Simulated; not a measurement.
# I on Pt(100): change of the work function

Wanted: Δφ(θ) for I/Pt(100), starting from the top site.

Program: an electronic-structure code. Level of theory: plane-wave DFT, PBE, built-in PAW, in the first sound run; inputs show where later runs differ. Results are calculated unless marked as measured.

## Step 1: Set-up

The cell holds 4 atoms: 4 Pt. Its edges and angles: a = 2.772 Å, b = 2.772 Å, c = 23.880 Å, α = 90.0°, β = 90.0°, γ = 90.0°. Vacuum lies along c.

## Step 2: The clean slab

The bare slab comes first, as the zero from which every change is counted. The two lowest layers are held at bulk places and the upper ones relax. The dipole correction removes the false field that a one-sided slab makes across the periodic vacuum, so each face gets a flat vacuum level of its own.

input.yaml

```yaml
crystal:
  lattice:
    - [2.7718585823, 0.0, 0.0]
    - [0.0, 2.7718585823, 0.0]
    - [0.0, 0.0, 23.88]
  atoms:
    - { symbol: Pt, position: [0.5, 0.5, 0.3768844221] }
    - { symbol: Pt, position: [0.0, 0.0, 0.458961474] }
    - { symbol: Pt, position: [0.5, 0.5, 0.541038526] }
    - { symbol: Pt, position: [0.0, 0.0, 0.6231155779] }
kpoints:
  mp_grid: { grid: [11, 11, 1] }
hamiltonian:
  xc: pbe
scf:
  occupations: { method: fermi_dirac, width: 0.1 }
  convergence: { dr2_threshold: 1.0e-08 }
efield:
  axis: 3
  dipole_correction: true
  ramp_position: 0.97
  ramp_width: 0.06
relax:
  f_tol: 0.02
  max_steps: 60
  constraints: [{ sites: [0, 1] }]
output:
  write_potential: true
  write_density: true
  volumetric_format: npy
```

On the command line:

```console
> dft run input.yaml --threads 4 --pin off --max-ram 12288MiB --backend cpu --events-out ev --progress --plain --runs-dir out
```

Numbers of over 12 decimals in the logs are rounded to 6 here.

Log:

```text
Engine: dft, aarch64-unknown-linux-gnu
Pseudopotentials: kind: paw
Pseudopotential: Pt, paw, valence charge 18, recommended cutoff 420 eV (normal), Pt.paw
Functional definition: PBE
  parameter kappa = 0.804
  parameter beta = 0.066725
  exchange = pbe_x(kappa = kappa, mu = beta*pi^2/3)
  correlation = pbe_c(beta = beta)
Crystal: 4 atoms, lattice volume = 183.475 Å³
Basis set: ecut = 420 eV, 3659 PW (Γ), exchange–correlation on 40×40×320 points (8 copies of the dense FFT grid, shifted against one another)
Bands: 44, of which v1, the nominal top of the filled ones, is band 36 counted from 1 (35 counted from 0)
Symmetry: 8 space group operations
k-points: 21 of 121
Non-local potential: Pt, projectors of the file, l = 0: 3, l = 1: 2, l = 2: 2, l = 3: 1
PAW form: soft (Blöchl's): semilocal exchange-correlation on the pseudo side does not see the compensation charge
PAW one-centre angular grid: Pt, 590 points (default); XC on 64 Gauss nodes
Initial density: superposition of atomic densities (neutral atoms: chi_scale 0, normalization atom), corrected by the library's trained network
Initial wavefunctions: pseudopotential atomic-orbital guess
Functional: x = pbe(κ = 0.804, μ = 0.219515), c = pbe(β = 0.066725)
SCF iter   1: F=—  HF=-50090.448892 eV  |F-HF|=—  |Δ(HF+E_count)|=         —  Δρ=7.64e-3  dr2=5.63e-1  ethr=1.77e-3  p=0.000 e·Å  D=1.04e-13 V/Å  ΔV_dip=-0.00 eV  dr2_dipole=2.03e-7  V_vac-E_F(+/−)=5.20/5.20 eV  ⟨swp⟩=8.1  Hψ=4193  notcnv=0  defer=7
efield: sawtooth ramp at fractional position 0.9700 (set: `efield.ramp_position`, or a place that a band, a saddle search or an elastic batch's reference lends), width 0.0600; the density the first Hamiltonian is built on has a dipole p = 0.000 e·Å; the dipole correction subtracts the counter field D = 1.04e-13 V/Å, which shifts the + side's vacuum level by -0.00 eV against the − side's; the planar-averaged density in the ramp window peaks in size at 3.8e-6 e/Å³
preconditioner: auto → LDOS  [metal: Δε(μ)=0.027 eV  Ē_g=7.419 eV  σ=0.100 eV  W_gap=0.07  n_scr=36 (ndim 8)  ℏωp=17.3 eV  f_vac=0.607  D(μ)=6.83/eV (n_scr^D=54)  β→1.0]
SCF iter   2: F=—  HF=-50090.434069 eV  |F-HF|=—  |Δ(HF+E_count)|=   1.48e-2  Δρ=5.14e-3  dr2=8.78e-2  ethr=7.81e-4  p=0.000 e·Å  D=7.48e-6 V/Å  ΔV_dip=-0.00 eV  dr2_dipole=1.27e-7  V_vac-E_F(+/−)=5.66/5.66 eV  ⟨swp⟩=2.5  Hψ=1298  notcnv=0  defer=18
SCF iter   3: F=—  HF=-50090.426787 eV  |F-HF|=—  |Δ(HF+E_count)|=   7.28e-3  Δρ=1.87e-3  dr2=6.56e-2  ethr=1.22e-4  p=-0.000 e·Å  D=-1.56e-6 V/Å  ΔV_dip=0.00 eV  dr2_dipole=2.72e-8  V_vac-E_F(+/−)=5.54/5.54 eV  ⟨swp⟩=2.0  Hψ=1450  notcnv=0  defer=18
SCF iter   4: F=—  HF=-50090.422577 eV  |F-HF|=—  |Δ(HF+E_count)|=   4.21e-3  Δρ=7.21e-4  dr2=1.55e-3  ethr=9.11e-5  p=-0.000 e·Å  D=-2.46e-7 V/Å  ΔV_dip=0.00 eV  dr2_dipole=2.47e-9  V_vac-E_F(+/−)=5.66/5.66 eV  ⟨swp⟩=2.1  Hψ=1146  notcnv=0  defer=18
SCF iter   5: F=—  HF=-50090.422666 eV  |F-HF|=—  |Δ(HF+E_count)|=   8.89e-5  Δρ=2.63e-4  dr2=1.27e-4  ethr=2.15e-6  p=0.000 e·Å  D=2.77e-7 V/Å  ΔV_dip=-0.00 eV  dr2_dipole=1.15e-10  V_vac-E_F(+/−)=5.64/5.64 eV  ⟨swp⟩=2.3  Hψ=1458  notcnv=0  defer=18
SCF iter   6: F=—  HF=-50090.422691 eV  |F-HF|=—  |Δ(HF+E_count)|=   2.48e-5  Δρ=6.53e-5  dr2=1.86e-5  ethr=1.76e-7  p=0.000 e·Å  D=1.37e-7 V/Å  ΔV_dip=-0.00 eV  dr2_dipole=4.44e-14  V_vac-E_F(+/−)=5.64/5.64 eV  ⟨swp⟩=2.1  Hψ=1387  notcnv=0  defer=18
SCF iter   7: F=—  HF=-50090.422717 eV  |F-HF|=—  |Δ(HF+E_count)|=   2.60e-5  Δρ=2.13e-5  dr2=6.23e-7  ethr=2.59e-8  p=0.000 e·Å  D=6.59e-8 V/Å  ΔV_dip=-0.00 eV  dr2_dipole=4.56e-12  V_vac-E_F(+/−)=5.64/5.64 eV  ⟨swp⟩=2.1  Hψ=1349  notcnv=0  defer=18
SCF iter   8: F=—  HF=-50090.422716 eV  |F-HF|=—  |Δ(HF+E_count)|=   3.55e-7  Δρ=5.49e-6  dr2=1.26e-7  ethr=8.66e-10  p=0.000 e·Å  D=2.23e-8 V/Å  ΔV_dip=-0.00 eV  dr2_dipole=8.39e-13  V_vac-E_F(+/−)=5.64/5.64 eV  ⟨swp⟩=2.8  Hψ=1695  notcnv=0  defer=18
SCF iter   9: F=-50090.422716 eV  HF=-50090.422716 eV  |F-HF|=7.06e-9  |Δ(HF+E_count)|=   4.63e-8  Δρ=1.32e-6  dr2=4.66e-9  ethr=1.39e-11  p=0.000 e·Å  D=1.51e-8 V/Å  ΔV_dip=-0.00 eV  dr2_dipole=1.58e-13  V_vac-E_F(+/−)=5.64/5.64 eV  ⟨swp⟩=8.6  Hψ=7139  notcnv=0
SCF 1 converged in 9 iterations: F = -50090.422716 eV  dr2 = 4.66e-9
  greatest PAW one-centre occupation: 1.000 electrons in one spin orbital (limit 2), on the Pt atom at site 1 (counted from 0), in its partial waves of l = 0
relax step   1: F+E_penalty+E_count = -50090.42271640 eV  Δ(F+E_penalty+E_count) = +0.000e0 eV  max|allowed force component| = 2.324e-1 eV/Å  Δτ_max = 0.0000 Å  (9 SCF iters, accepted)
Initial density: handed on by an earlier stage of this run
Initial wavefunctions: those handed on with the density
iter 1 solved again at ethr=1.18e-4 eV; its pass at ethr=3.10e-3 eV (dr2=8.51e-2 eV) is discarded
SCF iter   1: F=—  HF=-50090.430785 eV  |F-HF|=—  |Δ(HF+E_count)|=         —  Δρ=6.55e-3  dr2=1.01e-1  ethr=1.18e-4  p=0.000 e·Å  D=1.38e-7 V/Å  ΔV_dip=-0.00 eV  dr2_dipole=1.74e-2  V_vac-E_F(+/−)=5.67/5.67 eV  ⟨swp⟩=2.0  Hψ=3680  notcnv=0  defer=18
efield: sawtooth ramp at fractional position 0.9700 (set: `efield.ramp_position`, or a place that a band, a saddle search or an elastic batch's reference lends), width 0.0600; the density the first Hamiltonian is built on has a dipole p = 0.000 e·Å; the dipole correction subtracts the counter field D = 1.38e-7 V/Å, which shifts the + side's vacuum level by -0.00 eV against the − side's; the planar-averaged density in the ramp window peaks in size at 4.1e-7 e/Å³
eigensolver tolerance schedule calibrated: the retry pair's looser diagonalisation under-reported the residual by θ = 0.15 (0.11/decade); ethr = c·dr2/N_el runs at the constant in force after the calibration composes with the one it found (an armed cap, an earlier calibration), c = 8.6e-2
preconditioner: auto → LDOS  [metal: Δε(μ)=0.009 eV  Ē_g=7.434 eV  σ=0.100 eV  W_gap=0.02  n_scr=36 (ndim 8)  ℏωp=17.3 eV  f_vac=0.603  D(μ)=7.17/eV (n_scr^D=64)  β→1.0]
SCF iter   2: F=—  HF=-50090.429157 eV  |F-HF|=—  |Δ(HF+E_count)|=   1.63e-3  Δρ=2.81e-3  dr2=3.69e-2  ethr=1.18e-4  p=0.004 e·Å  D=4.03e-3 V/Å  ΔV_dip=-0.10 eV  dr2_dipole=6.92e-3  V_vac-E_F(+/−)=5.56/5.66 eV  ⟨swp⟩=2.0  Hψ=1573  notcnv=0  defer=18
SCF iter   3: F=—  HF=-50090.422933 eV  |F-HF|=—  |Δ(HF+E_count)|=   6.22e-3  Δρ=1.05e-3  dr2=5.54e-3  ethr=4.39e-5  p=-0.001 e·Å  D=-1.10e-3 V/Å  ΔV_dip=0.03 eV  dr2_dipole=5.26e-5  V_vac-E_F(+/−)=5.69/5.66 eV  ⟨swp⟩=2.2  Hψ=1571  notcnv=0  defer=18
[...]
SCF iter   9: F=—  HF=-50090.422167 eV  |F-HF|=—  |Δ(HF+E_count)|=   2.67e-7  Δρ=3.61e-6  dr2=5.91e-8  ethr=3.67e-10  p=-0.000 e·Å  D=-1.75e-4 V/Å  ΔV_dip=0.00 eV  dr2_dipole=1.75e-11  V_vac-E_F(+/−)=5.66/5.66 eV  ⟨swp⟩=2.1  Hψ=1311  notcnv=0  defer=18
SCF iter  10: F=—  HF=-50090.422167 eV  |F-HF|=—  |Δ(HF+E_count)|=   6.78e-8  Δρ=1.84e-6  dr2=1.94e-8  ethr=7.03e-11  p=-0.000 e·Å  D=-1.72e-4 V/Å  ΔV_dip=0.00 eV  dr2_dipole=4.49e-10  V_vac-E_F(+/−)=5.66/5.66 eV  ⟨swp⟩=1.9  Hψ=1180  notcnv=0  defer=18
SCF iter  11: F=-50090.422167 eV  HF=-50090.422167 eV  |F-HF|=1.66e-9  |Δ(HF+E_count)|=   1.48e-8  Δρ=7.54e-7  dr2=4.14e-9  ethr=1.19e-11  p=-0.000 e·Å  D=-1.71e-4 V/Å  ΔV_dip=0.00 eV  dr2_dipole=1.88e-12  V_vac-E_F(+/−)=5.66/5.66 eV  ⟨swp⟩=9.6  Hψ=6168  notcnv=0
SCF 2 converged in 11 iterations: F = -50090.422167 eV  dr2 = 4.14e-9
relax step   2: F+E_penalty+E_count = -50090.42216710 eV  Δ(F+E_penalty+E_count) = +5.493e-4 eV  max|allowed force component| = 1.978e-1 eV/Å  Δτ_max = 0.1037 Å  (11 SCF iters, rejected (line search))
SCF iter   1: F=—  HF=-50090.433346 eV  |F-HF|=—  |Δ(HF+E_count)|=         —  Δρ=3.81e-3  dr2=5.84e-2  ethr=4.24e-4  p=-0.000 e·Å  D=-1.71e-4 V/Å  ΔV_dip=0.00 eV  dr2_dipole=1.43e-2  V_vac-E_F(+/−)=5.64/5.63 eV  ⟨swp⟩=4.8  Hψ=2245  notcnv=0  defer=18
efield: sawtooth ramp at fractional position 0.9700 (set: `efield.ramp_position`, or a place that a band, a saddle search or an elastic batch's reference lends), width 0.0600; the density the first Hamiltonian is built on has a dipole p = -0.000 e·Å; the dipole correction subtracts the counter field D = -1.71e-4 V/Å, which shifts the + side's vacuum level by +0.00 eV against the − side's; the planar-averaged density in the ramp window peaks in size at 4.2e-7 e/Å³
preconditioner: auto → LDOS  [metal: Δε(μ)=0.027 eV  Ē_g=7.444 eV  σ=0.100 eV  W_gap=0.07  n_scr=36 (ndim 8)  ℏωp=17.3 eV  f_vac=0.605  D(μ)=7.00/eV (n_scr^D=62)  β→1.0]
SCF iter   2: F=—  HF=-50090.431009 eV  |F-HF|=—  |Δ(HF+E_count)|=   2.34e-3  Δρ=1.54e-3  dr2=1.03e-2  ethr=8.11e-5  p=-0.002 e·Å  D=-1.94e-3 V/Å  ΔV_dip=0.05 eV  dr2_dipole=1.85e-3  V_vac-E_F(+/−)=5.69/5.65 eV  ⟨swp⟩=2.0  Hψ=1544  notcnv=0  defer=18
SCF iter   3: F=—  HF=-50090.429584 eV  |F-HF|=—  |Δ(HF+E_count)|=   1.42e-3  Δρ=7.99e-4  dr2=3.53e-3  ethr=1.43e-5  p=0.001 e·Å  D=1.23e-3 V/Å  ΔV_dip=-0.03 eV  dr2_dipole=3.13e-5  V_vac-E_F(+/−)=5.61/5.64 eV  ⟨swp⟩=2.2  Hψ=1527  notcnv=0  defer=18
SCF iter   4: F=—  HF=-50090.429103 eV  |F-HF|=—  |Δ(HF+E_count)|=   4.81e-4  Δρ=3.02e-4  dr2=4.19e-4  ethr=4.90e-6  p=0.000 e·Å  D=4.36e-4 V/Å  ΔV_dip=-0.01 eV  dr2_dipole=1.66e-5  V_vac-E_F(+/−)=5.64/5.65 eV  ⟨swp⟩=2.1  Hψ=1232  notcnv=0  defer=18
SCF iter   5: F=—  HF=-50090.429029 eV  |F-HF|=—  |Δ(HF+E_count)|=   7.42e-5  Δρ=9.18e-5  dr2=7.67e-5  ethr=5.82e-7  p=0.000 e·Å  D=8.06e-5 V/Å  ΔV_dip=-0.00 eV  dr2_dipole=5.72e-7  V_vac-E_F(+/−)=5.64/5.65 eV  ⟨swp⟩=2.2  Hψ=1383  notcnv=0  defer=18
SCF iter   6: F=—  HF=-50090.429023 eV  |F-HF|=—  |Δ(HF+E_count)|=   5.51e-6  Δρ=3.21e-5  dr2=1.07e-5  ethr=1.06e-7  p=-0.000 e·Å  D=-5.62e-5 V/Å  ΔV_dip=0.00 eV  dr2_dipole=3.70e-8  V_vac-E_F(+/−)=5.65/5.65 eV  ⟨swp⟩=2.0  Hψ=1317  notcnv=0  defer=18
SCF iter   7: F=—  HF=-50090.429027 eV  |F-HF|=—  |Δ(HF+E_count)|=   4.23e-6  Δρ=1.56e-5  dr2=8.70e-7  ethr=1.49e-8  p=-0.000 e·Å  D=-7.33e-5 V/Å  ΔV_dip=0.00 eV  dr2_dipole=3.84e-10  V_vac-E_F(+/−)=5.65/5.65 eV  ⟨swp⟩=1.4  Hψ=924  notcnv=0  defer=18
SCF iter   8: F=—  HF=-50090.429032 eV  |F-HF|=—  |Δ(HF+E_count)|=   4.43e-6  Δρ=4.54e-6  dr2=6.60e-8  ethr=1.21e-9  p=-0.000 e·Å  D=-8.09e-5 V/Å  ΔV_dip=0.00 eV  dr2_dipole=1.65e-10  V_vac-E_F(+/−)=5.65/5.65 eV  ⟨swp⟩=2.0  Hψ=1374  notcnv=0  defer=18
SCF iter   9: F=—  HF=-50090.429032 eV  |F-HF|=—  |Δ(HF+E_count)|=   1.15e-7  Δρ=1.95e-6  dr2=1.73e-8  ethr=1.39e-11  p=-0.000 e·Å  D=-7.68e-5 V/Å  ΔV_dip=0.00 eV  dr2_dipole=1.67e-10  V_vac-E_F(+/−)=5.65/5.65 eV  ⟨swp⟩=10.1  Hψ=6657  notcnv=0
SCF iter  10: F=-50090.429032 eV  HF=-50090.429032 eV  |F-HF|=2.96e-9  |Δ(HF+E_count)|=   2.74e-8  Δρ=1.08e-6  dr2=4.64e-9  ethr=1.39e-11  p=-0.000 e·Å  D=-7.39e-5 V/Å  ΔV_dip=0.00 eV  dr2_dipole=4.49e-12  V_vac-E_F(+/−)=5.65/5.65 eV  ⟨swp⟩=9.4  Hψ=6153  notcnv=0
SCF 3 converged in 10 iterations: F = -50090.429032 eV  dr2 = 4.64e-9
relax step   3: F+E_penalty+E_count = -50090.42903199 eV  Δ(F+E_penalty+E_count) = -6.316e-3 eV  max|allowed force component| = 1.714e-2 eV/Å  Δτ_max = 0.0464 Å  (10 SCF iters, accepted)
NSCF: frozen V_eff on 21 k-points
the band table was solved once a step of the walk had ended and its energy, with any forces and stress, was formed, with the checks that follow a solve (5065 applications of the Hamiltonian). They found nothing against the state; the energy, forces and stress were not computed again (output.eigenvalues in the input reference)
WARN: The output density's exchange-correlation potential varies sharply where the density is thin. Do not read a vacuum level from v_tot or v_xc, or from such a field of the output density. On a cell that repeats whose density bears no net charge and no dipole along the vacuum's axis use v_es (v_loc + v_h of the components); under efield.dipole_correction with no amplitude use v_es + v_field, which holds any externa [...]
SCF converged after 10 iterations
Free energy (F): -50090.429032 eV
Harris-Foulkes:  -50090.429032 eV  (|F-HF|=2.96e-9)
Internal energy: -50090.203629 eV  (E = F + TS)
E sigma→0 (E₀):  -50090.316330 eV
Entropy (-TS):   -0.225403 eV (-56.351 meV/atom)
Fermi energy:    3.859681 eV
Dipole field:    D = -0.000077 V/Å  (p = -0.000078 e·Å, saw-weighted, corrected)
Work function:   Φ+ = 5.6472 eV   Φ− = 5.6454 eV
Levels:          The Fermi level and band energies are counted from a zero that moves with the ramp; work functions are not
--- Per-component energies (eV) ---
  E_band       = -1889.364602
  E_kinetic    = 2546.886278
  E_local      = -116657.120372  (includes V_loc(G=0)·N_el)
  E_nonlocal   = 801.008558
  E_hartree    = 56890.720759
  E_xc         = -1043.935505
  E_vxc        = -1206.864901  (∫ρ·V_xc dr)
  E_paw        = -37816.430335  (= ΣΔE_a)
  E_vpaw       = -1154.716465  (= ΣTr[D̂ρ^β])
  E_aug_tail   = 0.000803  (compensation charges beyond the density's cutoff)
  E_efield     = 0.000000  (sawtooth field / dipole correction)
  E_vefield    = 0.000118  (∫n·V_field dr)
  E_ewald      = 45188.666186
  E_smearing   = -0.225403  (= −TS)
  E_closure    = -0.000000  (closes the sum)
  Σ components = -50090.429032   (vs F -50090.429032, Δ=0.00e0)
--- Forces (eV/Å), atoms counted from 1 ---
  atom   1  Pt     0.00000000     0.00000000    -0.05154502
  atom   2  Pt     0.00000000     0.00000000     0.03404899
  atom   3  Pt     0.00000000     0.00000000     0.01713606
  atom   4  Pt     0.00000000     0.00000000     0.00034833
  max |Σ_I F_I| component: 1.16e-5 eV/Å
--- Band table (eV; the first three rows and the last of 21) ---
  k-point 0: bands = [... 32 lower, 3.1306, 3.2089, 3.2089, 3.8309, 4.0077, 4.1226, 4.1226, 4.1303, ... 4 higher]
  k-point 1: bands = [... 32 lower, 2.7026, 2.7277, 3.4875, 3.5424, 3.6289, 3.8812, 4.1895, 4.7900, ... 4 higher]
  k-point 2: bands = [... 32 lower, 2.4314, 2.4819, 3.3391, 3.3798, 3.5032, 3.8620, 4.1610, 5.7973, ... 4 higher]
  k-point 20: bands = [... 32 lower, 4.0945, 4.2427, 4.6812, 4.7772, 6.5819, 7.7308, 9.0363, 10.3194, ... 4 higher]
--- Relaxed structure (3 steps of the walk, 2 accepted, 0 SCFs on fresh bases) ---
  F+E_penalty+E_count = -50090.42903199 eV   max|allowed force component| = 1.714e-2 eV/Å
  atoms:
    - { symbol: Pt, position: [0.5, 0.5, 0.3768844221] }
    - { symbol: Pt, position: [0.0, 0.0, 0.458961474] }
    - { symbol: Pt, position: [0.5, 0.5, 0.542666] }
    - { symbol: Pt, position: [0, 0.0, 0.625060] }
```

Run time: 18 s. Hardware: 4 threads of Arm Neoverse V1, shared host; peak memory 0.51 GiB.

Step by step:

```tsv
step	energy less that of the first step (eV)	largest force component (eV/Å)
1	0.0000	0.2324
2	0.0005	0.1978
3	-0.0063	0.0171
```

Relaxation step 2 was tried and not accepted.

Forces are held to the 8 operations that the run works with; a distortion that breaks them can't arise in this run.

The atoms that moved most (Å):

```tsv
atom	dx	dy	dz	length
Pt4	0.000	0.000	0.046	0.046
Pt3	0.000	0.000	0.039	0.039
```

Final coordinates:

```cif
data_structure
_symmetry_space_group_name_H-M 'P 1'
_symmetry_Int_Tables_number 1
_cell_length_a 2.7719
_cell_length_b 2.7719
_cell_length_c 23.8800
_cell_angle_alpha 90.000
_cell_angle_beta 90.000
_cell_angle_gamma 90.000
_cell_volume 183.47
loop_
_atom_site_label
_atom_site_type_symbol
_atom_site_fract_x
_atom_site_fract_y
_atom_site_fract_z
_atom_site_occupancy
Pt1 Pt 0.50000 0.50000 0.37688 1
Pt2 Pt 0.00000 0.00000 0.45896 1
Pt3 Pt 0.50000 0.50000 0.54267 1
Pt4 Pt 0.00000 0.00000 0.62506 1
```

This step gave:

| Quantity | Value |
| --- | --- |
| energy at zero smearing | -50090.3163 eV |
| work function, upper face | 5.647 eV |
| dipole along the normal | -7.79e-5 e·Å |

Running mean over 1.96 Å of the planar mean; the ramp of the sawtooth is left out. Table of electron's electrostatic potential energy less the Fermi level by z:

```tsv
z (Å)	electron's electrostatic potential energy less the Fermi level (eV)
3	5.65
4	5.65
5	5.64
6	5.60
7	4.95
8	-3.04
9	-11.3
10	-12.0
11	-12.1
12	-11.8
13	-12.1
14	-11.9
15	-11.1
16	-2.09
17	5.08
18	5.61
19	5.65
20	5.65
```

The relaxation took 3 steps and lowered the energy by 0.0063 eV; the largest force on the free atoms ends at 0.017 eV/Å.

The work function of the upper face is 5.65 eV.

(Part 1 of 5 ends here.)

[Logs are printed without paths, hosts, clocks, repeated set-up lines and the standing remarks that a program may print on its own settings, such as how far it seeks lower states.]

[Hosts, paths, dates, database ids (printed as entryN), source tags and the programs' standing remarks are cut or masked in the printed files.]

[Maps of the electrostatic potential energy from the program leave out the sawtooth potential of an applied field or a dipole correction, so their vacuum need not be flat; planar profiles and work functions include it.]
